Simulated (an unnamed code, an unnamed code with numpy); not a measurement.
## InGa3As4 (ordered alloy, x = 0.75, cubic ordering, run in its primitive cell, cell built by hand): Seebeck coefficient, 600 K against p-type doping, fitted and tested on a withheld row

The structure was built from a prototype and need not be the compound's stable phase.

System: InGa3As4 (ordered alloy, x = 0.75, cubic ordering, run in its primitive cell, cell built by hand), 3 Ga, 1 In and 4 As in the cell, space group P-43m. Cell as run: a = 5.778, b = 5.778, c = 5.778 Å, angles 90.0, 90.0, 90.0°, 8 atoms.

Method: DFT r2SCAN, scalar-relativistic, plane waves, PAW; PAW set soft_1 (unnamed code). Settings shared by all rows: cutoff 500 eV. The valence top is 3-fold degenerate, so holes have several branches whose masses depend on direction. Spin–orbit coupling, left out here, would split a branch off, which lowers the hole density of states and the p-type Seebeck coefficient. Semilocal functionals usually give gaps that are too small, and light masses that are too light along with them. Spin–orbit coupling is left out, which can shift and split bands of the heavier elements.

Boltzmann transport in rigid bands with a constant relaxation time, without phonon drag. Mean of the diagonal.

Results; the value marked ? is withheld:

| p-type doping (cm⁻³) | Seebeck coefficient, 600 K (μV/K) |
| --- | --- |
| 1.000e17 | 139.8 |
| 1.000e18 | 603.5 |
| 3.000e18 | 524.1 |
| 1.000e19 | ? |
| 3.000e19 | 329.3 |
| 1.000e20 | 229.7 |
| 3.000e20 | 149.0 |
| 1.000e21 | 94.8 |

Choose a law, fit it, and give the withheld Seebeck coefficient, 600 K (p-type doping = 1.000e19 cm⁻³).

**Law.** For a non-degenerate semiconductor the Seebeck coefficient moves by (k/e) ln 10 = 198 μV/K for each decade of carriers, a straight line in log10 n. Only rows with |S| over 200 μV/K (a picked bound, near the onset of degeneracy) and past any maximum of |S| are used. In symbols, S = c0 + c1 log10 n, with Seebeck coefficient, 600 K in μV/K.

**Fit.** Least squares on 3 rows: the means are 19.318 for log10 n and 361.033 for the value; the sums about the means are Sxx = 1.19769 and Sxy = -231.754. So c1 = Sxy/Sxx = -193.501 and c0 = 361.033 − c1 × 19.318 = 4099.09.

| p-type doping (cm⁻³) | log10 n | computed | fit | computed − fit |
| --- | --- | --- | --- | --- |
| 3.000e18 | 18.477 | 524.1 | 523.77 | 0.33 |
| 3.000e19 | 19.477 | 329.3 | 330.27 | -0.97 |
| 1.000e20 | 20 | 229.7 | 229.07 | 0.63 |

The slope is -194 μV/K a decade, 98 % of the non-degenerate 198.

**Prediction.** At p-type doping = 1.000e19 cm⁻³, log10 n = 19, so the law predicts 422.57 μV/K. The computed value is 422.5 μV/K, within one unit of its last digit of the prediction. The row lies between fitted rows, so this is an interpolation.

Wall times in the study that this comes from, which may hold more runs than are used here (unnamed code, r2SCAN, InGa3As4, 8 atoms, cutoff 500 eV), all on 4 threads of Arm Neoverse V1, shared host:

| run | k-mesh | dense mesh | runs | wall time |
| --- | --- | --- | --- | --- |
| SCF | 4×4×4 | – | 1 | 7.8 s |
| cell relaxation | 4×4×4 | – | 1 | 37 s |
| cell relaxation | 6×6×6 | – | 2 | 33 to 48 s each |
| SCF, dense-mesh levels and bands, from a saved state | 6×6×6 | 8×8×8 | 1 | 47 s |
| SCF and states at listed k-points, from a saved state | 6×6×6 | – | 1 | 2 min |

Each time is that of one step. Some steps read the files of earlier runs, which need not all be listed here.

[Hosts, paths, dates, database ids (printed as entryN), source tags and the programs' standing remarks are cut or masked in the printed files.]
